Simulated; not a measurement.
# Polarity and tunnelling in Ir/BeO/Ru, part 3 of 3

Both polarities of the barrier in Ir/BeO/Ru, relaxed and compared. The lower electrode is Ir fcc(111), the upper one Ru hcp(0001); the barrier is BeO wurtzite(0001) (whole bilayers). In the first transport cell, after relaxation, the nearest pair of electrode and barrier is Ir–O at 2.18 Å, along the normal, at the lower face and Ru–Be at 2.65 Å, along the normal, at the upper one. All share a net of side 2.737 Å, which strains the lower electrode by +0.0 %, the upper one by +0.6 % and the barrier by +1.0 %, against typed lattice constants near PBE's. The first steps treat the bulk electrodes alone.

PBE DFT, plane waves, PAW files (the session's first sound run).

So far, transmission at the Fermi level (a spin, zone mean): step 5 (T(E) of the junction, polarity O face on the lower electrode, gap between the …) 9.3e-5; step 6 (conductance on a fine mesh, polarity O face on the lower electrode, gap between …) 6.4e-5; step 8 (the open system: T(E), polarity Be face on the lower electrode, gap between the …) 7.4e-5.

## (9) Conductance, polarity Be face on the lower electrode, gap between the electrodes 11.72 Å

The conductance of the changed junction, on the mesh and energies of the first conductance run.

input.yaml

```yaml
crystal:
  lattice:
    - [2.737, 0.0, 0.0]
    - [-1.3685, 2.3703115302, 0.0]
    - [0.0, 0.0, 62.6834649839]
  atoms:
    - { symbol: Ir, position: [0.66666667, 0.33333333, 0.111672193] }
    - { symbol: Ir, position: [0.0, 0.0, 0.147345804] }
    - { symbol: Ir, position: [0.33333333, 0.66666667, 0.183019415] }
    - { symbol: Ir, position: [0.66666667, 0.33333333, 0.2186930261] }
    - { symbol: Ir, position: [0.0, 0.0, 0.2543666371] }
    - { symbol: Ir, position: [0.33333333, 0.66666667, 0.2900402481] }
    - { symbol: Ir, position: [0.66666667, 0.33333333, 0.3257138591] }
    - { symbol: Ir, position: [0.0, 0.0, 0.361140068] }
[... 15 atom lines left out ...]
    - { symbol: Ru, position: [0.66666667, 0.33333333, 0.7858338638] }
    - { symbol: Ru, position: [0.0, 0.0, 0.8199985115] }
    - { symbol: Ru, position: [0.66666667, 0.33333333, 0.8541631593] }
    - { symbol: Ru, position: [0.0, 0.0, 0.888327807] }
kpoints:
  mp_grid: { grid: [12, 12, 1] }
scf:
  occupations: { method: fermi_dirac, width: 0.1 }
  max_iter: 150
hamiltonian:
  xc: pbe
output:
  transmission:
    kmesh: [30, 30]
    e_range: [-0.26, 0.27]
    de: 0.0375
    leads: [[3, 4], [21, 23]]
```

Launch:

```console
$ dft run input.yaml --threads 4 --pin off --max-ram 10240MiB --backend cpu --events-out ev --progress --plain --runs-dir out
```

It took 3.4 min on 4 threads of Arm Neoverse V1, shared host; peak memory 2.5 GiB; 10 min of CPU time.

Numbers from this step:

```
transmission at the Fermi level (a spin, zone mean) : 4.52e-5
channels of the lower lead                          : 1.589
channels of the upper lead                          : 1.362
junction conductance                                : 9.94e10 S/m²
error estimates by source, in the log's order       : 1.6, 9, 65.1, 35.6, 11.9 %
resistance-area product beyond the leads            : 10.06 Ω um²
```

One spin. Transmission, zone mean against energy, zero at the Fermi level:

| energy (eV) | transmission, zone mean |
| --- | --- |
| -0.260 | 1.3e-4 |
| -0.223 | 8.0e-5 |
| -0.185 | 5.0e-5 |
| -0.147 | 6.9e-5 |
| -0.110 | 6.1e-5 |
| -0.072 | 9.0e-5 |
| -0.035 | 7.6e-5 |
| 0.003 | 4.5e-5 |
| 0.040 | 5.4e-5 |
| 0.077 | 4.8e-5 |
| 0.115 | 4.5e-5 |
| 0.152 | 3.5e-5 |
| 0.190 | 4.0e-5 |
| 0.228 | 6.0e-5 |
| 0.265 | 4.2e-5 |

One spin. The open channels, zone mean by energy, zero at the Fermi level:

| energy (eV) | lower lead | upper lead |
| --- | --- | --- |
| -0.260 | 1.50 | 1.52 |
| -0.223 | 1.51 | 1.44 |
| -0.185 | 1.56 | 1.37 |
| -0.147 | 1.55 | 1.38 |
| -0.110 | 1.57 | 1.40 |
| -0.072 | 1.59 | 1.40 |
| -0.035 | 1.60 | 1.41 |
| 0.003 | 1.59 | 1.36 |
| 0.040 | 1.58 | 1.40 |
| 0.077 | 1.62 | 1.46 |
| 0.115 | 1.66 | 1.43 |
| 0.152 | 1.66 | 1.38 |
| 0.190 | 1.67 | 1.31 |
| 0.228 | 1.64 | 1.26 |
| 0.265 | 1.63 | 1.30 |

Transmission over k1 and k2. At 0.0025 eV from the Fermi level.

Values in units of 1e-4, 12 rows by 16 columns, each cell a mean:
```
2.4 1.3 0.7 0.2 0.0 0.1 0.4 1.4 0.9 1.7 0.5 0.1 0.1 0.1 0.1 0.3
1.7 0.6 0.1 0.2 0.1 0.0 0.1 0.2 0.1 1.8 0.4 0.1 0.0 0.0 0.0 0.1
0.2 0.2 0.2 0.2 0.3 0.3 0.3 0.2 0.2 0.3 0.1 0.1 0.1 0.1 0.0 0.1
0.1 0.0 0.0 0.3 0.1 0.0 0.1 0.1 0.1 0.2 0.1 0.0 0.1 0.2 0.0 0.1
2.9 0.5 0.1 0.3 0.1 0.1 0.2 0.5 0.2 0.1 0.1 0.2 0.1 0.3 3.0 0.3
1.4 0.6 0.1 0.2 0.1 0.1 0.3 2.1 1.7 0.3 0.1 0.1 0.2 0.2 0.7 1.0
1.9 2.0 1.0 0.2 0.3 0.1 0.1 0.8 1.7 0.9 0.2 0.1 0.2 0.2 0.3 1.5
1.3 1.1 0.4 0.2 0.0 0.2 0.1 0.1 0.2 0.2 0.2 0.0 0.2 0.2 0.1 0.2
0.2 0.1 0.1 0.1 0.1 0.0 0.2 0.2 0.1 0.1 0.1 0.1 0.2 0.2 0.0 0.0
0.2 0.1 0.0 0.0 0.1 0.2 0.3 0.2 0.1 0.3 0.2 0.3 0.2 0.1 0.3 0.2
2.5 0.1 0.0 0.0 0.1 0.1 2.6 1.4 0.2 0.5 0.1 0.0 0.1 0.3 0.3 1.5
1.0 2.1 0.7 0.2 0.2 0.1 2.5 0.9 1.1 3.1 0.8 0.1 0.1 0.3 3.5 1.0
```
Columns: k1 (b1) from -0.5 to 0.467; rows upwards: k2 (b2) from -0.5 to 0.467.

G = 9.9e10 S/m² (1/G = 10.1 Ω µm²), 0.97 times the step before of this kind, a change inside the error estimates. The largest error estimate is 65 %, from the mesh across the current. In the worse lead the potential repeats within 23 meV, which the program lets pass, though it still puts 36 % of error on the junction's conductance through them.

## (10) Electroresistance

This step: Tunnel electroresistance (G_up - G_down) / G_down from the conductances of both polarities, PBE DFT, plane waves, PAW files.

No new run: the two polarities are divided.

This step gave:

* conductance, first polarity (S/m²): 1.02e11
* conductance, second polarity (S/m²): 9.94e10
* electroresistance: 2.8 %

The two conductances carry error estimates of up to 32 % and 65 %, which the ratio inherits.

## (11) The same cell, other settings

This step: PBE DFT, plane waves, PAW files; ballistic transmission by layer matching between semi-infinite leads; changed: output.transmission.leads = null, output.transmission.kmesh = [9, 9].

System of this step: Ir/BeO/Ru. The cell holds 27 atoms: 8 Ir, 4 O, 4 Be and 11 Ru. Cell: a = 2.737 Å, b = 2.737 Å, c = 62.845 Å, α = 90.0°, β = 90.0°, γ = 120.0°. Regions: left electrode, 8 atoms (8 Ir); barrier, 8 atoms (4 O and 4 Be); right electrode, 11 atoms (11 Ru). Vacuum lies along c.

This run repeats an earlier one, its twin (the spectrum run, 8 atomic planes between the electrodes, O face on the lower electrode), with two settings changed (output.transmission.kmesh, output.transmission.leads; files written aside). It is meant to test whether the mesh across the current is converged and whether the program finds a usable lead, or takes the one named. Where the input is shown as a difference, that is against the step before, not the twin.

input.yaml

```yaml
crystal:
  lattice:
    - [2.737, 0.0, 0.0]
    - [-1.3685, 2.3703115302, 0.0]
    - [0.0, 0.0, 62.8451666147]
  atoms:
    - { symbol: Ir, position: [0.66666667, 0.33333333, 0.1113848586] }
    - { symbol: Ir, position: [0.0, 0.0, 0.1469666809] }
    - { symbol: Ir, position: [0.33333333, 0.66666667, 0.1825485031] }
    - { symbol: Ir, position: [0.66666667, 0.33333333, 0.2181303254] }
    - { symbol: Ir, position: [0.0, 0.0, 0.2537121476] }
    - { symbol: Ir, position: [0.33333333, 0.66666667, 0.2892939698] }
    - { symbol: Ir, position: [0.66666667, 0.33333333, 0.3248757921] }
    - { symbol: Ir, position: [0.0, 0.0, 0.3595018735] }
[... 15 atom lines left out ...]
    - { symbol: Ru, position: [0.66666667, 0.33333333, 0.7863849167] }
    - { symbol: Ru, position: [0.0, 0.0, 0.8204616583] }
    - { symbol: Ru, position: [0.66666667, 0.33333333, 0.8545383998] }
    - { symbol: Ru, position: [0.0, 0.0, 0.8886151414] }
kpoints:
  mp_grid: { grid: [12, 12, 1] }
scf:
  occupations: { method: fermi_dirac, width: 0.1 }
  max_iter: 150
hamiltonian:
  xc: pbe
output:
  transmission: { kmesh: [9, 9], e_range: [-2, 3], de: 0.1 }
  dos: { projected: true, e_range: [-6, 5], de: 0.05 }
  write_potential: true
  write_density: true
  volumetric_format: npy
```

The job ended after 2.6 min (4 threads; peak memory 2.9 GiB).

Residual by cycle:

cycle, log10 residual and a bar from the least value:
```
        1        3.6 ##############################
        2        1.4 ########################
        3       -0.1 ####################
        4       -1.2 ################
        5       -2.4 #############
        6       -3.9 #########
        7       -4.4 ########
        8       -5.3 #####
        9       -5.8 ####
       10       -6.3 ##
       11       -7.1
```

The run finished with changed settings (output.transmission.leads = null and output.transmission.kmesh = [9, 9]); it serves as a test.

The transmission at the Fermi level, both spins, is 1.2e-4 against 1.9e-4 in the twin: a change of -35 %.

The two runs compared:

| quantity | this run | sound run | difference |
| --- | --- | --- | --- |
| transmission at the Fermi level (a spin, zone mean) | 6.017e-5 | 9.299e-5 | -3.3e-5 |
| channels of the lower lead | 1.5062 | 1.5247 | -0.0185 |
| channels of the upper lead | 1.3210 | 1.4506 | -0.130 |

The two runs differ clearly in the transmission at the Fermi level (a spin, zone mean): 6.0e-5 against 9.3e-5.

## (12) Results

```json
{
  "conductance, O face on the lower electrode": "1.0e11 S/m²",
  "conductance, Be face on the lower electrode": "9.9e10 S/m²"
}
```

The two polarities differ in conductance by a factor of 1.0, which is small. The polarity here is that of growth: the two cells are two junctions, and whether a field could switch one into the other isn't tested. The distance between the electrodes differs too: it is 11.88 against 11.72 Å. The program's largest error estimate on these conductances is 65 %, from the mesh across the current, in the run that gave 9.9e10 S/m². No spin-orbit coupling, phonons, disorder or image charges enter; the interfaces are ordered, one cell wide and lattice-matched by strain. Semilocal gaps are too small, which can bring a band edge of the barrier nearer to the Fermi level than it is.

[Logs are printed without paths, hosts, clocks, repeated set-up lines and the standing remarks that a program may print on its own settings, such as how far it seeks lower states.]

[Hosts, paths, dates, database ids (printed as entryN), source tags and the programs' standing remarks are cut or masked in the printed files.]
